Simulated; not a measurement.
# Simulated STM of Cu(100)-(3x1) missing row, part 3 of 4

Wanted: filled- and empty-state images of Cu(100)-(3x1) missing row.

Plane-wave DFT, PBE-D3(BJ), built-in PAW (the session's first sound run).

So far, work function, upper face (eV): step 2 (relaxing the slab) 4.35; step 3 (band densities for the images) 4.33.

## Step 4: Another functional: hamiltonian.xc = "r2scan"

This step: plane-wave DFT, r2SCAN, built-in PAW; Tersoff-Hamann images, but for the change named below.

The geometry is kept and the functional is r2SCAN; other changes against the main runs: but for the change named below files, cutoff 420 → 500 and no dispersion term, which doesn't act on the electrons.

File input.yaml:

```yaml
crystal:
  lattice:
    - [7.6579664403, 0.0, 0.0]
    - [0.0, 2.5526554801, 0.0]
    - [0.0, 0.0, 22.415]
  atoms:
    - { symbol: Cu, position: [0.1666666667, 0.5, 0.3792103502] }
    - { symbol: Cu, position: [0.5000000017, 0.5, 0.3792103502] }
    - { symbol: Cu, position: [0.8333333317, 0.5, 0.3792103502] }
    - { symbol: Cu, position: [1.7e-09, 0.0, 0.4597367834] }
    - { symbol: Cu, position: [0.3333333317, 0.0, 0.4597367834] }
    - { symbol: Cu, position: [0.6666666667, 0.0, 0.4597367834] }
    - { symbol: Cu, position: [0.1666666667, 0.5, 0.5376011847] }
    - { symbol: Cu, position: [0.505714127, 0.5, 0.5403148331] }
    - { symbol: Cu, position: [0.8276192063, 0.5, 0.5403148331] }
    - { symbol: Cu, position: [0.0029718964, 0.0, 0.6136786844] }
    - { symbol: Cu, position: [0.3303614369, 0.0, 0.6136786844] }
kpoints:
  mp_grid: { grid: [8, 24, 1] }
hamiltonian:
  xc: r2scan
scf:
  occupations: { method: fermi_dirac, width: 0.05 }
  convergence: { dr2_threshold: 1.0e-09 }
  n_extra_bands: 23
efield:
  axis: 3
  dipole_correction: true
  ramp_position: 0.97
  ramp_width: 0.06
output:
  band_densities: [{ e_range: [-1.0, 0] }, { e_range: [0, 1.0] }]
  write_potential: true
  write_density: true
  volumetric_format: npy
```

Command:

```console
dft run input.yaml --threads 4 --pin off --max-ram 12288MiB --backend cpu --events-out ev --progress --plain --runs-dir out
```

Numbers of over 12 decimals in the logs are rounded to 6 here.

The log of the run:

```text
[...]
Crystal: 11 atoms, lattice volume = 438.172 Å³
Basis set: ecut = 500 eV, 11131 PW (Γ), exchange–correlation on 240×80×720 points (64 copies of the dense FFT grid, shifted against one another)
Bands: 128, of which v1, the nominal top of the filled ones, is band 105 counted from 1 (104 counted from 0)
Symmetry: 4 space group operations
[...]
k-points: 65 of 192
[...]
SCF iter   1: F=—  HF=-72939.171617 eV  |F-HF|=—  |Δ(HF+E_count)|=         —  Δρ=2.45e-2  dr2=1.56e0  dr2_τ=1.11e-2  ethr=1.77e-3  p=0.019 e·Å  D=7.86e-3 V/Å  ΔV_dip=-0.18 eV  dr2_dipole=3.00e-6  V_vac-E_F(+/−)=4.61/4.79 eV  ⟨swp⟩=7.7  Hψ=35692  notcnv=0  defer=545
[...]
SCF iter  19: F=-72938.951439 eV  HF=-72938.951439 eV  |F-HF|=1.60e-10  |Δ(HF+E_count)|=  2.76e-10  Δρ=1.25e-7  dr2=1.21e-10  dr2_τ=2.80e-13  ethr=1.00e-12  p=0.020 e·Å  D=8.35e-3 V/Å  ΔV_dip=-0.19 eV  dr2_dipole=5.18e-13  V_vac-E_F(+/−)=4.31/4.50 eV  ⟨swp⟩=6.3  Hψ=19887  notcnv=0
SCF 1 converged in 19 iterations: F = -72938.951439 eV  dr2 = 1.21e-10
[...]
SCF converged after 19 iterations
an eigenvalue changed by more than its tolerance at an iteration that met the thresholds in force, so the SCF went on 2 times, its first undamped step at iteration 16: the last check found none over its tolerance
Free energy (F): -72938.951439 eV
[...]
Internal energy: -72938.924306 eV  (E = F + TS)
E sigma→0 (E₀):  -72938.937872 eV
Entropy (-TS):   -0.027133 eV (-2.467 meV/atom)
Fermi energy:    1.849404 eV
Dipole field:    D = 0.008351 V/Å  (p = 0.020221 e·Å, saw-weighted, corrected)
Work function:   Φ+ = 4.3135 eV   Φ− = 4.5006 eV
[...]
--- Band table (eV; the first three rows and the last of 65) ---
  k-point 0: bands = [... 101 lower, 0.2717, 0.2878, 0.2885, 0.3456, 0.3727, 1.5146, 1.8750, 2.2674, ... 19 higher]
  k-point 1: bands = [... 101 lower, 0.2810, 0.3095, 0.3104, 0.3656, 0.3931, 1.5962, 1.9341, 2.3475, ... 19 higher]
  k-point 2: bands = [... 101 lower, 0.2581, 0.2709, 0.3265, 0.4779, 0.5839, 1.8128, 2.1002, 2.5686, ... 19 higher]
  k-point 64: bands = [... 101 lower, 2.1787, 2.2198, 2.7147, 2.8847, 2.9715, 3.9277, 4.6108, 4.9810, ... 19 higher]
--- Band densities, each state counted as filled ---
  window                                       electrons  max residual (eV)  cut levels
  e_range: [-1, 0]                              3.468750             2.8e-6           0
  e_range: [0, 1]                               3.614583             2.5e-4           0
```

The job ended after 7.8 min (4 threads of Arm Neoverse V1, shared host; peak memory 5.4 GiB; 31 min of CPU time).

This step gave:

```
energy at zero smearing        : -72938.9379 eV
work function, upper face      : 4.313 eV
work function, lower face      : 4.501 eV
dipole along the normal        : 0.02022 e·Å
decay constant at -1 V         : 1.219 Å⁻¹
decay constant at +1 V         : 1.056 Å⁻¹
step between the vacuum levels : -0.1872 eV
```

Tip height over the top atom over a1 and a2. Constant current at the density 4.175e-05 e/Å^3, sample bias -1 V.

Values in Å, 12 rows by 16 columns, each cell a mean:
```
3.65 3.68 3.69 3.69 3.68 3.64 3.57 3.45 3.29 3.11 2.97 2.99 3.13 3.31 3.47 3.58
3.64 3.68 3.69 3.69 3.68 3.64 3.56 3.45 3.29 3.11 2.97 2.99 3.13 3.31 3.47 3.58
3.64 3.68 3.69 3.69 3.67 3.63 3.56 3.45 3.29 3.10 2.97 2.98 3.13 3.31 3.46 3.57
3.64 3.67 3.69 3.69 3.67 3.63 3.56 3.45 3.28 3.10 2.97 2.98 3.13 3.31 3.46 3.57
3.64 3.67 3.69 3.68 3.67 3.63 3.56 3.45 3.28 3.10 2.97 2.98 3.13 3.31 3.46 3.57
3.64 3.67 3.68 3.68 3.67 3.63 3.56 3.44 3.28 3.10 2.97 2.98 3.13 3.31 3.46 3.57
3.64 3.67 3.68 3.68 3.67 3.63 3.56 3.45 3.28 3.10 2.97 2.98 3.13 3.31 3.46 3.57
3.64 3.67 3.69 3.69 3.67 3.63 3.56 3.45 3.28 3.10 2.97 2.98 3.13 3.31 3.46 3.57
3.64 3.68 3.69 3.69 3.67 3.63 3.56 3.45 3.29 3.10 2.97 2.98 3.13 3.31 3.46 3.57
3.64 3.68 3.69 3.69 3.67 3.64 3.56 3.45 3.29 3.11 2.97 2.99 3.13 3.31 3.46 3.57
3.65 3.68 3.69 3.69 3.68 3.64 3.57 3.45 3.29 3.11 2.97 2.99 3.13 3.31 3.47 3.58
3.65 3.68 3.69 3.69 3.68 3.64 3.57 3.45 3.29 3.11 2.98 2.99 3.13 3.31 3.47 3.58
```
Columns: a1 from 0 to 0.967; rows upwards: a2 from 0 to 0.95.

Tip height over the top atom over a1 and a2. Constant current at the density 1.415e-04 e/Å^3, sample bias +1 V.

Values in Å, 12 rows by 16 columns, each cell a mean:
```
3.65 3.68 3.69 3.69 3.67 3.64 3.57 3.46 3.30 3.12 2.99 3.01 3.15 3.33 3.47 3.58
3.65 3.68 3.69 3.69 3.67 3.64 3.57 3.46 3.30 3.12 2.99 3.01 3.15 3.33 3.47 3.58
3.65 3.68 3.69 3.69 3.67 3.64 3.57 3.46 3.30 3.12 2.99 3.01 3.15 3.33 3.47 3.58
3.65 3.68 3.69 3.69 3.67 3.64 3.57 3.46 3.30 3.12 2.99 3.01 3.15 3.33 3.47 3.58
3.64 3.68 3.69 3.69 3.67 3.64 3.57 3.46 3.30 3.12 2.99 3.01 3.15 3.33 3.47 3.58
3.64 3.68 3.69 3.69 3.67 3.64 3.57 3.46 3.30 3.12 2.99 3.01 3.15 3.33 3.47 3.58
3.64 3.68 3.69 3.69 3.67 3.64 3.57 3.46 3.30 3.12 2.99 3.01 3.15 3.33 3.47 3.58
3.65 3.68 3.69 3.69 3.67 3.64 3.57 3.46 3.30 3.12 2.99 3.01 3.15 3.33 3.47 3.58
3.65 3.68 3.69 3.69 3.67 3.64 3.57 3.46 3.30 3.12 2.99 3.01 3.15 3.33 3.47 3.58
3.65 3.68 3.69 3.69 3.67 3.64 3.57 3.46 3.30 3.12 2.99 3.01 3.15 3.33 3.47 3.58
3.65 3.68 3.69 3.69 3.67 3.64 3.57 3.46 3.30 3.12 2.99 3.01 3.15 3.33 3.47 3.58
3.65 3.68 3.69 3.69 3.67 3.64 3.57 3.46 3.30 3.12 2.99 3.01 3.15 3.33 3.47 3.58
```
Columns: a1 from 0 to 0.967; rows upwards: a2 from 0 to 0.95.

The work function comes to 4.31 eV, -0.02 eV from the first level.

## Step 5: Another functional: hamiltonian.xc = "lda"

This step: plane-wave DFT, LDA, built-in PAW; Tersoff-Hamann images, but for the change named below.

The geometry is kept and the functional is LDA; other changes against the main runs: but for the change named below files and no dispersion term, which doesn't act on the electrons.

Changes to input.yaml since step 4:

```diff
@@ -20,3 +20,3 @@
 hamiltonian:
-  xc: r2scan
+  xc: lda
 scf:
```

The log of the run:

```text
[...]
Crystal: 11 atoms, lattice volume = 438.172 Å³
Basis set: ecut = 420 eV, 8611 PW (Γ)
Bands: 128, of which v1, the nominal top of the filled ones, is band 105 counted from 1 (104 counted from 0)
Symmetry: 4 space group operations
[...]
k-points: 65 of 192
[...]
SCF iter   1: F=—  HF=-72107.356050 eV  |F-HF|=—  |Δ(HF+E_count)|=         —  Δρ=1.19e-2  dr2=2.98e-1  ethr=1.77e-3  p=0.019 e·Å  D=7.86e-3 V/Å  ΔV_dip=-0.18 eV  dr2_dipole=1.22e-4  V_vac-E_F(+/−)=4.65/4.83 eV  ⟨swp⟩=7.8  Hψ=36723  notcnv=0  defer=490
[...]
SCF iter  13: F=-72107.290186 eV  HF=-72107.290186 eV  |F-HF|=2.04e-10  |Δ(HF+E_count)|=   1.27e-9  Δρ=1.62e-7  dr2=1.60e-10  ethr=1.00e-12  p=0.020 e·Å  D=8.27e-3 V/Å  ΔV_dip=-0.19 eV  dr2_dipole=1.54e-11  V_vac-E_F(+/−)=4.68/4.87 eV  ⟨swp⟩=15.9  Hψ=34742  notcnv=0
SCF 1 converged in 13 iterations: F = -72107.290186 eV  dr2 = 1.60e-10
[...]
SCF converged after 13 iterations
Free energy (F): -72107.290186 eV
[...]
Internal energy: -72107.261893 eV  (E = F + TS)
E sigma→0 (E₀):  -72107.276040 eV
Entropy (-TS):   -0.028292 eV (-2.572 meV/atom)
Fermi energy:    1.520622 eV
Dipole field:    D = 0.008262 V/Å  (p = 0.020007 e·Å, saw-weighted, corrected)
Work function:   Φ+ = 4.6812 eV   Φ− = 4.8664 eV
[...]
--- Band table (eV; the first three rows and the last of 65) ---
  k-point 0: bands = [... 101 lower, 0.0337, 0.0375, 0.0553, 0.0976, 0.1308, 1.1918, 1.5269, 1.9301, ... 19 higher]
  k-point 1: bands = [... 101 lower, 0.0435, 0.0597, 0.0659, 0.0980, 0.1485, 1.2712, 1.5841, 2.0081, ... 19 higher]
  k-point 2: bands = [... 101 lower, 0.0067, 0.0261, 0.0811, 0.2229, 0.3057, 1.4812, 1.7442, 2.2228, ... 19 higher]
  k-point 64: bands = [... 101 lower, 1.8351, 1.8815, 2.3898, 2.5454, 2.6418, 3.5189, 4.1402, 4.4698, ... 19 higher]
--- Band densities, each state counted as filled ---
  window                                       electrons  max residual (eV)  cut levels
  e_range: [-1, 0]                              3.572917             3.6e-6           0
  e_range: [0, 1]                               3.677083             5.0e-4           0
```

Run time: 3.2 min. Hardware: 4 threads; peak memory 3.8 GiB; 13 min of CPU time.

Numbers from this step:

| Property | Result |
| --- | --- |
| energy at zero smearing | -72107.2760 eV |
| work function, upper face | 4.681 eV |
| work function, lower face | 4.866 eV |
| dipole along the normal | 0.02001 e·Å |
| decay constant at -1 V | 1.245 Å⁻¹ |
| decay constant at +1 V | 1.090 Å⁻¹ |
| step between the vacuum levels | -0.1852 eV |

Tip height over the top atom over a1 and a2. Constant current at the density 3.906e-05 e/Å^3, sample bias -1 V.

Ten even steps from '_' (2.92 Å) to '@' (3.69 Å):
```
@@@@@@@@@@@@@@@@@@@@%%%%##**==--..______..--==**##%%%%
@@@@@@@@@@@@@@@@@@@@%%%%##**==--..______..--==**##%%%%
@@@@@@@@@@@@@@@@@@@@%%%%##**==--..______..--==**##%%%%
@@@@@@@@@@@@@@@@@@@@%%%%##**==--..______..--==**##%%%%
@@@@@@@@@@@@@@@@@@@@%%%%##**==--..______..--==**##%%%%
@@@@@@@@@@@@@@@@@@@@%%%%##++==--..______..--==++##%%%%
@@@@@@@@@@@@@@@@@@@@%%####++==--..______..--==++####%%
@@@@@@@@@@@@@@@@@@@@%%####++==--..______..--==++####%%
@@@@@@@@@@@@@@@@@@@@%%####++==--..______..--==++####%%
@@@@@@@@@@@@@@@@@@@@%%####++==--..______..--==++####%%
@@@@@@@@@@@@@@@@@@@@%%####++==--..______..--==++####%%
@@@@@@@@@@@@@@@@@@@@%%%%##++==--..______..--==++##%%%%
@@@@@@@@@@@@@@@@@@@@%%%%##**==--..______..--==**##%%%%
@@@@@@@@@@@@@@@@@@@@%%%%##**==--..______..--==**##%%%%
@@@@@@@@@@@@@@@@@@@@%%%%##**==--..______..--==**##%%%%
@@@@@@@@@@@@@@@@@@@@%%%%##**==--..______..--==**##%%%%
@@@@@@@@@@@@@@@@@@@@%%%%##**==--..______..--==**##%%%%
@@@@@@@@@@@@@@@@@@@@%%%%##**==--..______..--==**##%%%%
```
Columns: a1 from 0 to 0.963; rows upwards: a2 from 0 to 0.944.

Tip height over the top atom over a1 and a2. Constant current at the density 1.256e-04 e/Å^3, sample bias +1 V.

Values in Å, 12 rows by 16 columns, each cell a mean:
```
3.65 3.67 3.68 3.68 3.67 3.64 3.58 3.47 3.32 3.13 2.98 2.99 3.13 3.33 3.48 3.58
3.65 3.67 3.68 3.68 3.67 3.64 3.58 3.46 3.31 3.13 2.98 2.99 3.13 3.33 3.48 3.58
3.65 3.67 3.68 3.68 3.67 3.64 3.58 3.46 3.31 3.13 2.98 2.99 3.13 3.33 3.48 3.58
3.64 3.67 3.68 3.68 3.67 3.64 3.57 3.46 3.31 3.12 2.98 2.98 3.13 3.33 3.47 3.58
3.64 3.67 3.68 3.68 3.67 3.64 3.57 3.46 3.31 3.12 2.98 2.98 3.13 3.33 3.47 3.58
3.64 3.67 3.68 3.68 3.67 3.64 3.57 3.46 3.31 3.12 2.97 2.98 3.13 3.33 3.47 3.58
3.64 3.67 3.68 3.68 3.67 3.64 3.57 3.46 3.31 3.12 2.98 2.98 3.13 3.33 3.47 3.58
3.64 3.67 3.68 3.68 3.67 3.64 3.57 3.46 3.31 3.12 2.98 2.98 3.13 3.33 3.47 3.58
3.64 3.67 3.68 3.68 3.67 3.64 3.58 3.46 3.31 3.13 2.98 2.99 3.13 3.33 3.48 3.58
3.65 3.67 3.68 3.68 3.67 3.64 3.58 3.46 3.31 3.13 2.98 2.99 3.13 3.33 3.48 3.58
3.65 3.67 3.68 3.68 3.67 3.64 3.58 3.47 3.31 3.13 2.98 2.99 3.13 3.33 3.48 3.58
3.65 3.67 3.68 3.68 3.67 3.64 3.58 3.47 3.32 3.13 2.98 2.99 3.13 3.33 3.48 3.58
```
Columns: a1 from 0 to 0.963; rows upwards: a2 from 0 to 0.944.

The work function comes to 4.68 eV, +0.35 eV from the first level.

[end of part 3 of 4]

[Logs are printed without paths, hosts, clocks, repeated set-up lines and the standing remarks that a program may print on its own settings, such as how far it seeks lower states.]

[Hosts, paths, dates, database ids (printed as entryN), source tags and the programs' standing remarks are cut or masked in the printed files.]
